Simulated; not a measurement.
# Na2ZrCl6: complex band structure

Wanted: the relaxed cell of Na2ZrCl6, its band edges and its decay constants. It is built by putting Na for Cs, Zr for Ti in the Cs2TiCl6 structure of space group Fm-3m, with the volume rescaled by atomic radii. The parent structure comes from the Materials Project.

Method: PBEsol DFT, plane waves, PAW files, in the first sound run; inputs show where later runs differ.

Report form: the programs' logs are mostly left out.

The structure was built from a prototype and need not be the compound's stable phase.

**1. The structure**

Symmetry: Fm-3m, No. 225, cubic system. Conventional cell: a = 9.498 Å, b = 9.498 Å, c = 9.498 Å, α = 90.00°, β = 90.00°, γ = 90.00°. Nearest to Na lie 12 Cl at 3.36 Å. Zr has 6 Cl at 2.16 Å nearest. Cl has 1 Zr at 2.16 Å and 4 Na at 3.36 Å nearest. It derives from Cs2TiCl6. Na for Cs, Zr for Ti in the Cs2TiCl6 structure of space group Fm-3m. Farther neighbours and most contacts between anions are not listed.

Structure file:

```cif
data_structure
_symmetry_space_group_name_H-M 'Fm-3m'
_symmetry_Int_Tables_number 225
_cell_length_a 9.4979
_cell_length_b 9.4979
_cell_length_c 9.4979
_cell_angle_alpha 90.000
_cell_angle_beta 90.000
_cell_angle_gamma 90.000
_cell_volume 856.82
loop_
_atom_site_label
_atom_site_type_symbol
_atom_site_symmetry_multiplicity
_atom_site_Wyckoff_symbol
_atom_site_fract_x
_atom_site_fract_y
_atom_site_fract_z
_atom_site_occupancy
Na1 Na 8 c 0.25000 0.25000 0.75000 1
Zr1 Zr 4 a 0.00000 0.00000 0.00000 1
Cl1 Cl 24 e 0.00000 0.00000 0.77237 1
```

**2. Relaxing the new crystal**

The substituted atoms don't fit the parent's cell, so cell and atoms relax together. A small smearing keeps the run stable in case the gap closes on the way.

Input file input.yaml:

```yaml
crystal:
  lattice:
    - [0.0, 4.748965871, 4.748965871]
    - [4.748965871, 0.0, 4.748965871]
    - [4.748965871, 4.748965871, 0.0]
  atoms:
    - { symbol: Na, position: [0.75, 0.75, 0.75] }
    - { symbol: Na, position: [0.25, 0.25, 0.25] }
    - { symbol: Zr, position: [0.0, 0.0, 0.0] }
    - { symbol: Cl, position: [0.77236598, 0.77236598, 0.22763402] }
    - { symbol: Cl, position: [0.77236598, 0.22763402, 0.77236598] }
    - { symbol: Cl, position: [0.22763402, 0.77236598, 0.22763402] }
    - { symbol: Cl, position: [0.22763402, 0.22763402, 0.77236598] }
    - { symbol: Cl, position: [0.22763402, 0.77236598, 0.77236598] }
    - { symbol: Cl, position: [0.77236598, 0.22763402, 0.22763402] }
kpoints:
  mp_grid: { grid: [4, 4, 4] }
scf:
  occupations: { method: gaussian, width: 0.03 }
hamiltonian:
  xc: pbesol
output:
  forces: true
  stress: true
relax:
  f_tol: 0.02
  max_steps: 60
  cell: {}
```

Run with:

```console
$ dft run input.yaml --threads 2 --pin off --max-ram 4096MiB --backend cpu --events-out ev --progress --plain --runs-dir out
```

It took 21 s on 2 threads of Intel Xeon Platinum 8375C at 2.90GHz (Ice Lake), shared host; peak memory 0.6 GiB.

Step by step:

```csv
step,energy less that of the first step (eV),largest force component (eV/Å),pressure (GPa),volume (Å³)
1,0.0000,7.0210,21.68,214.20
2,-4.8503,0.7099,2.59,225.65
3,-4.9406,0.2667,0.70,234.02
4,-4.9538,0.0148,0.07,232.50
5,-4.9539,0.0099,-0.09,234.79
6,-4.9542,0.0003,0.00,233.92
7*,-4.9555,0.0008,0.00,233.92
```

Relaxation steps marked * repeat the geometry before them on a plane-wave basis chosen anew for their cell, so energy and pressure can jump there.

The run keeps the 48 symmetry operations that it works with, so distortions that break them were not tested.

| conventional cell, symmetrised | before | after | change |
| --- | --- | --- | --- |
| a (Å) | 9.498 | 9.781 | +3.0 % |
| b (Å) | 9.498 | 9.781 | +3.0 % |
| c (Å) | 9.498 | 9.781 | +3.0 % |
| volume (Å³/atom) | 23.80 | 25.99 | +9.2 % |

The atoms that moved most (Å, as changes of fractional coordinates times the final cell):

```
atom      dx      dy      dz  length
 Cl4   0.000   0.000  -0.220   0.220
 Cl5   0.000  -0.220   0.000   0.220
 Cl8  -0.220   0.000   0.000   0.220
 Cl6   0.000   0.220   0.000   0.220
 Cl7   0.000   0.000   0.220   0.220
 Cl9   0.220   0.000   0.000   0.220
```

This step gave:

* free energy: -13460.8304 eV
* Fermi energy: 3.699 eV
* pressure: -0.004842 GPa

The largest force component on a free atom ends at 7.6e-4 eV/Å.

**3. Band edges**

The energy window and the wavevectors of the next steps follow from the band edges, so these are searched first, off the mesh as well.

Input file input.yaml:

```yaml
crystal:
  lattice:
    - [0.0, 4.8904096195, 4.8904096195]
    - [4.8904096195, 0.0, 4.8904096195]
    - [4.8904096195, 4.8904096195, 0.0]
  atoms:
    - { symbol: Na, position: [0.75, 0.75, 0.75] }
    - { symbol: Na, position: [0.25, 0.25, 0.25] }
    - { symbol: Zr, position: [0.0, 0.0, 0.0] }
    - { symbol: Cl, position: [0.7498278585, 0.7498278585, 0.2501721415] }
    - { symbol: Cl, position: [0.7498278585, 0.2501721415, 0.7498278585] }
    - { symbol: Cl, position: [0.2501721415, 0.7498278585, 0.2501721415] }
    - { symbol: Cl, position: [0.2501721415, 0.2501721415, 0.7498278585] }
    - { symbol: Cl, position: [0.2501721415, 0.7498278585, 0.7498278585] }
    - { symbol: Cl, position: [0.7498278585, 0.2501721415, 0.2501721415] }
kpoints:
  mp_grid: { grid: [4, 4, 4] }
  band_path: { path: [VBM, CBM], npoints: 30 }
scf:
  occupations: { method: fixed }
hamiltonian:
  xc: pbesol
output:
  eigenvalues: true
  write_potential: true
  write_density: true
  volumetric_format: npy
```

Elapsed: 14 s, on 2 threads; peak memory 0.55 GiB; 27 s of CPU time.

Numbers from this step:

* free energy: -13460.8305 eV
* Fermi energy: 2.019 eV
* gap on the k-mesh: 3.359 eV
* gap on path: 3.359 eV, by band count; negative where bands overlap
* direct gap on path: 3.359 eV
* edge places on path: 0, 0 1/A along the path

Levels at VBM (eV): -3.60, -2.86, -2.86, -2.86, -2.37, -2.37, -2.37, -2.13, -2.13, -0.84, -0.84, -0.84, -0.29, -0.29, -0.29, 0.00, 0.00, 0.00, 3.36, 3.36, 3.36, 4.10, 4.91, 6.88, 6.88.

The searched edges give 3.36 eV, as on the mesh.

**4. Complex bands**

This step: PBEsol DFT, plane waves, PAW files; complex bands by layer matching along the plane's normal.

The same crystal is laid in a cell whose first two vectors span the (111) plane (indices of the standard conventional cell, whose axes can be ordered otherwise than in the bulk input). At fixed energy and wavevector in the plane the solver finds all kz, real and complex. A few wavevectors are listed, (0, 0) and (0.5, 0) in units of the plane's reciprocal vectors; the slowest state needn't be among them.

Input file input.yaml:

```yaml
crystal:
  lattice:
    - [6.916083609, 0.0, 0.0]
    - [3.458041805, 5.9895041, 0.0]
    - [3.458041805, 1.996501367, 5.646958621]
  atoms:
    - { symbol: Na, position: [0.25, 0.25, 0.25] }
    - { symbol: Na, position: [0.75, 0.75, 0.75] }
    - { symbol: Zr, position: [0.0, 0.0, 0.0] }
    - { symbol: Cl, position: [0.2501721415, 0.7498278585, 0.7498278585] }
    - { symbol: Cl, position: [0.7498278585, 0.2501721415, 0.7498278585] }
    - { symbol: Cl, position: [0.2501721415, 0.7498278585, 0.2501721415] }
    - { symbol: Cl, position: [0.7498278585, 0.2501721415, 0.2501721415] }
    - { symbol: Cl, position: [0.2501721415, 0.2501721415, 0.7498278585] }
    - { symbol: Cl, position: [0.7498278585, 0.7498278585, 0.2501721415] }
kpoints:
  mp_grid: { grid: [4, 4, 4] }
scf:
  occupations: { method: fixed }
hamiltonian:
  xc: pbesol
output:
  eigenvalues: true
  transmission:
    leads: [[0, 0]]
    kpoints: [[0.0, 0.0], [0.5, 0.0]]
    e_range: [-1.0, 4.36]
    de: 0.11
```

Run time: 2.5 min. Hardware: 2 threads; peak memory 1.3 GiB.

This step gave:

```yaml
level_to_which_the_leads_are_filled: 1.680 eV from the Fermi level
decay_constant_at_the_filling_level_zone_centre: 0.3272 Å⁻¹
decay_constant_at_the_filling_level_slowest_listed_point: 0.3272 Å⁻¹
```

K parallel (0, 0); values up to 1.5 1/Å, a degenerate pair printed once or twice; energies at which all values exceed this have no row. The Im kz of the slowest decaying states by energy, zero at the highest filled level on the SCF mesh:

```csv
energy (eV),decay 1 (Å⁻¹),decay 2 (Å⁻¹),decay 3 (Å⁻¹),decay 4 (Å⁻¹)
-1.00,0.157,0.323,0.604,0.675
-0.78,0.135,0.157,0.584,0.619
-0.56,0.0708,0.361,0.631,0.792
-0.34,0.197,0.640,0.784,1.29
-0.12,0.133,0.260,0.511,0.645
-0.01,0.168,0.294,0.571,0.647
0.10,0.175,0.194,0.223,0.318
0.32,0.235,0.303,0.350,0.378
0.43,0.251,0.353,0.428,0.650
0.65,0.276,0.396,0.504,0.649
0.87,0.295,0.409,0.445,0.560
1.09,0.310,0.416,0.487,0.603
1.31,0.319,0.421,0.520,0.635
1.53,0.326,0.422,0.547,0.628
1.75,0.328,0.420,0.571,0.620
1.97,0.327,0.413,0.591,0.611
2.19,0.322,0.402,0.602,0.608
2.41,0.313,0.385,0.595,0.623
2.63,0.299,0.360,0.574,0.636
2.85,0.278,0.323,0.550,0.647
2.96,0.263,0.298,0.534,0.652
3.18,0.216,0.219,0.493,0.662
3.40,0.419,0.671,0.761,0.762
3.62,0.258,0.410,0.419,0.678
3.84,0.178,0.227,0.392,0.592
4.06,0.0690,0.351,0.355,0.637
4.28,0.310,0.437,0.612,0.672
```

K parallel (0.5, 0); values up to 1.5 1/Å, a degenerate pair printed once or twice; energies at which all values exceed this have no row. The Im kz of the slowest decaying states by energy, zero at the highest filled level on the SCF mesh:

| energy (eV) | decay 1 (Å⁻¹) | decay 2 (Å⁻¹) | decay 3 (Å⁻¹) | decay 4 (Å⁻¹) |
| --- | --- | --- | --- | --- |
| -1.00 | 0.0512 | 0.176 | 0.440 | 0.642 |
| -0.78 | 0.0498 | 0.210 | 0.536 | 0.570 |
| -0.56 | 0.216 | 0.376 | 0.596 | 0.687 |
| -0.34 | 0.0339 | 0.120 | 0.129 | 0.226 |
| -0.12 | 0.163 | 0.213 | 0.257 | 0.326 |
| -0.01 | 0.0360 | 0.199 | 0.241 | 0.298 |
| 0.10 | 0.208 | 0.227 | 0.264 | 0.331 |
| 0.32 | 0.268 | 0.301 | 0.339 | 0.354 |
| 0.43 | 0.284 | 0.315 | 0.368 | 0.382 |
| 0.65 | 0.310 | 0.339 | 0.391 | 0.449 |
| 0.87 | 0.330 | 0.358 | 0.409 | 0.499 |
| 1.09 | 0.344 | 0.372 | 0.423 | 0.538 |
| 1.31 | 0.354 | 0.382 | 0.433 | 0.562 |
| 1.53 | 0.359 | 0.389 | 0.438 | 0.583 |
| 1.75 | 0.361 | 0.392 | 0.441 | 0.601 |
| 1.97 | 0.359 | 0.391 | 0.439 | 0.617 |
| 2.19 | 0.353 | 0.386 | 0.435 | 0.632 |
| 2.41 | 0.342 | 0.376 | 0.425 | 0.634 |
| 2.63 | 0.325 | 0.359 | 0.411 | 0.617 |
| 2.85 | 0.300 | 0.331 | 0.390 | 0.598 |
| 2.96 | 0.284 | 0.311 | 0.376 | 0.588 |
| 3.18 | 0.236 | 0.244 | 0.340 | 0.566 |
| 3.40 | 0.144 | 0.281 | 0.542 | 0.656 |
| 3.62 | 0.0946 | 0.164 | 0.516 | 0.649 |
| 3.84 | 0.290 | 0.489 | 0.643 | 0.675 |
| 4.06 | 0.114 | 0.131 | 0.420 | 0.462 |
| 4.28 | 0.284 | 0.312 | 0.432 | 0.489 |

At the listed wavevectors the last open channel is at -0.01 eV and the next at +3.40 eV on the grid. At +1.64 eV, the grid energy nearest the filling level (the middle of the gap on the SCF mesh), the slowest state at the listed wavevectors decays with κ = 0.327 Å⁻¹, its amplitude falling by e over 3.1 Å. Through 1 nm of this crystal that state's transmission falls by exp(−2 × 0.327 Å⁻¹ × 10 Å) = 0.0014.

**5. Band edges at another level**

This step: LDA DFT, plane waves, PAW files.

The edges again with LDA, at the same atoms.

Input file input.yaml:

```yaml
crystal:
  lattice:
    - [0.0, 4.8904096195, 4.8904096195]
    - [4.8904096195, 0.0, 4.8904096195]
    - [4.8904096195, 4.8904096195, 0.0]
  atoms:
    - { symbol: Na, position: [0.75, 0.75, 0.75] }
    - { symbol: Na, position: [0.25, 0.25, 0.25] }
    - { symbol: Zr, position: [0.0, 0.0, 0.0] }
    - { symbol: Cl, position: [0.7498278585, 0.7498278585, 0.2501721415] }
    - { symbol: Cl, position: [0.7498278585, 0.2501721415, 0.7498278585] }
    - { symbol: Cl, position: [0.2501721415, 0.7498278585, 0.2501721415] }
    - { symbol: Cl, position: [0.2501721415, 0.2501721415, 0.7498278585] }
    - { symbol: Cl, position: [0.2501721415, 0.7498278585, 0.7498278585] }
    - { symbol: Cl, position: [0.7498278585, 0.2501721415, 0.2501721415] }
kpoints:
  mp_grid: { grid: [4, 4, 4] }
  band_path: { path: [VBM, CBM], npoints: 30 }
scf:
  occupations: { method: fixed }
hamiltonian:
  xc: lda
output:
  eigenvalues: true
```

Run time: 15 s. Hardware: 2 threads; peak memory 0.55 GiB.

This step gave:

```yaml
free_energy: -13290.4450 eV
fermi_energy: 1.853 eV
gap_on_the_k_mesh: 3.273 eV
gap_on_path: 3.273 eV, by band count; negative where bands overlap
direct_gap_on_path: 3.273 eV
```

Levels at VBM (eV): -3.65, -2.90, -2.90, -2.90, -2.40, -2.40, -2.40, -2.14, -2.14, -0.85, -0.85, -0.85, -0.30, -0.30, -0.30, 0.00, 0.00, 0.00, 3.27, 3.27, 3.27, 3.82, 4.64, 6.85, 6.85, 7.81, 7.81.

The searched edges give 3.27 eV, as on the mesh.

Between step 3 and this run (LDA) the value for the gap on path moves from 3.36 eV to 3.27 eV.

**6. Complex bands at another level**

This step: LDA DFT, plane waves, PAW files; complex bands by layer matching along the plane's normal.

The complex bands at that level, over its own gap, at (0, 0) and (0.5, 0).

Input file input.yaml:

```yaml
crystal:
  lattice:
    - [6.916083609, 0.0, 0.0]
    - [3.458041805, 5.9895041, 0.0]
    - [3.458041805, 1.996501367, 5.646958621]
  atoms:
    - { symbol: Na, position: [0.25, 0.25, 0.25] }
    - { symbol: Na, position: [0.75, 0.75, 0.75] }
    - { symbol: Zr, position: [0.0, 0.0, 0.0] }
    - { symbol: Cl, position: [0.2501721415, 0.7498278585, 0.7498278585] }
    - { symbol: Cl, position: [0.7498278585, 0.2501721415, 0.7498278585] }
    - { symbol: Cl, position: [0.2501721415, 0.7498278585, 0.2501721415] }
    - { symbol: Cl, position: [0.7498278585, 0.2501721415, 0.2501721415] }
    - { symbol: Cl, position: [0.2501721415, 0.2501721415, 0.7498278585] }
    - { symbol: Cl, position: [0.7498278585, 0.7498278585, 0.2501721415] }
kpoints:
  mp_grid: { grid: [4, 4, 4] }
scf:
  occupations: { method: fixed }
hamiltonian:
  xc: lda
output:
  eigenvalues: true
  transmission:
    leads: [[0, 0]]
    kpoints: [[0.0, 0.0], [0.5, 0.0]]
    e_range: [-1.0, 4.27]
    de: 0.11
```

Run time: 2.4 min. Hardware: 2 threads; peak memory 1.3 GiB; 3.6 min of CPU time.

This step gave:

* level to which the leads are filled: 1.637 eV from the Fermi level
* decay constant at the filling level, zone centre: 0.3158 Å⁻¹
* decay constant at the filling level, slowest listed point: 0.3158 Å⁻¹

K parallel (0, 0); values up to 1.5 1/Å, a degenerate pair printed once or twice; energies at which all values exceed this have no row. The Im kz of the slowest decaying states by energy, zero at the highest filled level on the SCF mesh:

| energy (eV) | decay 1 (Å⁻¹) | decay 2 (Å⁻¹) | decay 3 (Å⁻¹) | decay 4 (Å⁻¹) |
| --- | --- | --- | --- | --- |
| -1.00 | 0.158 | 0.314 | 0.594 | 0.666 |
| -0.78 | 0.141 | 0.154 | 0.575 | 0.608 |
| -0.56 | 0.0594 | 0.355 | 0.619 | 0.772 |
| -0.34 | 0.159 | 0.627 | 0.764 | 1.27 |
| -0.12 | 0.134 | 0.260 | 0.509 | 0.631 |
| -0.01 | 0.167 | 0.293 | 0.568 | 0.633 |
| 0.21 | 0.214 | 0.247 | 0.313 | 0.333 |
| 0.43 | 0.247 | 0.350 | 0.426 | 0.634 |
| 0.65 | 0.271 | 0.391 | 0.501 | 0.632 |
| 0.87 | 0.289 | 0.402 | 0.442 | 0.557 |
| 1.09 | 0.302 | 0.409 | 0.483 | 0.600 |
| 1.31 | 0.310 | 0.413 | 0.516 | 0.617 |
| 1.53 | 0.315 | 0.414 | 0.543 | 0.609 |
| 1.64 | 0.316 | 0.413 | 0.555 | 0.605 |
| 1.86 | 0.315 | 0.407 | 0.576 | 0.596 |
| 2.08 | 0.310 | 0.397 | 0.590 | 0.595 |
| 2.30 | 0.300 | 0.381 | 0.576 | 0.610 |
| 2.52 | 0.286 | 0.358 | 0.555 | 0.624 |
| 2.74 | 0.265 | 0.324 | 0.529 | 0.636 |
| 2.96 | 0.234 | 0.269 | 0.494 | 0.647 |
| 3.18 | 0.162 | 0.169 | 0.436 | 0.657 |
| 3.29 | 0.385 | 0.661 | 0.757 | 0.761 |
| 3.51 | 0.200 | 0.389 | 0.396 | 0.670 |
| 3.73 | 0.101 | 0.199 | 0.359 | 0.582 |
| 3.95 | 0.319 | 0.335 | 0.629 | 0.676 |
| 4.17 | 0.267 | 0.423 | 0.603 | 0.680 |

K parallel (0.5, 0); values up to 1.5 1/Å, a degenerate pair printed once or twice; energies at which all values exceed this have no row. Table of Im kz of the slowest decaying states by energy, zero at the highest filled level on the SCF mesh:

```
energy (eV)  decay 1 (Å⁻¹)  decay 2 (Å⁻¹)  decay 3 (Å⁻¹)  decay 4 (Å⁻¹)
      -1.00         0.0566          0.178          0.439          0.641
      -0.78         0.0420          0.208          0.531          0.563
      -0.45         0.0322         0.0588          0.153          0.290
      -0.23          0.113          0.179          0.200          0.283
      -0.01         0.0396          0.198          0.240          0.297
       0.32          0.265          0.298          0.337          0.351
       0.54          0.294          0.324          0.376          0.416
       0.76          0.316          0.345          0.396          0.472
       1.09          0.338          0.367          0.417          0.534
       1.31          0.346          0.376          0.426          0.558
       1.64          0.352          0.383          0.433          0.588
       1.86          0.351          0.384          0.432          0.605
       2.08          0.345          0.380          0.428          0.620
       2.41          0.328          0.364          0.414          0.620
       2.63          0.308          0.344          0.398          0.603
       2.85          0.279          0.311          0.375          0.584
       3.18          0.192          0.200          0.317          0.550
       3.40          0.247          0.526          0.638          0.681
       3.62         0.0376         0.0441          0.500          0.630
       3.95          0.404          0.459          0.623          0.661
       4.17          0.256          0.284          0.431          0.479
```

At the listed wavevectors the last open channel is at -0.01 eV and the next at +3.29 eV on the grid. At +1.64 eV, the grid energy nearest the filling level (the middle of the gap on the SCF mesh), the slowest state at the listed wavevectors decays with κ = 0.316 Å⁻¹, its amplitude falling by e over 3.2 Å; the first such run, plane (111), gave 0.327 Å⁻¹.

**7. Results**

| Property | Result |
| --- | --- |
| band gap | 3.36 eV |
| least decay constant at mid-gap, normal to (111) | 0.327 Å⁻¹ |
| least decay constant, LDA | 0.316 Å⁻¹ |

In words: With PBEsol, the slowest decay at the wavevectors tried is κ = 0.327 Å⁻¹, normal to (111). Through such a film the transmission near mid-gap falls as exp(−2κd), a factor of ten every 3.5 Å. A free electron under a barrier of half the gap would need a mass of 0.24 mₑ to decay at this rate. With LDA the gap goes from 3.36 to 3.27 eV and the decay constant, over the first 2 listed wavevectors, from 0.327 to 0.316 Å⁻¹. The compound is made up by substitution; its stability against other phases and against distortions of the cell's symmetry was not tested. A semilocal functional narrows gaps, so real decay constants are likely larger.

[Logs are printed without paths, hosts, clocks, repeated set-up lines and the standing remarks that a program may print on its own settings, such as how far it seeks lower states.]

[Hosts, paths, dates, database ids (printed as entryN), source tags and the programs' standing remarks are cut or masked in the printed files.]

[New means built here by substitution; the compound itself may be known and measured.]
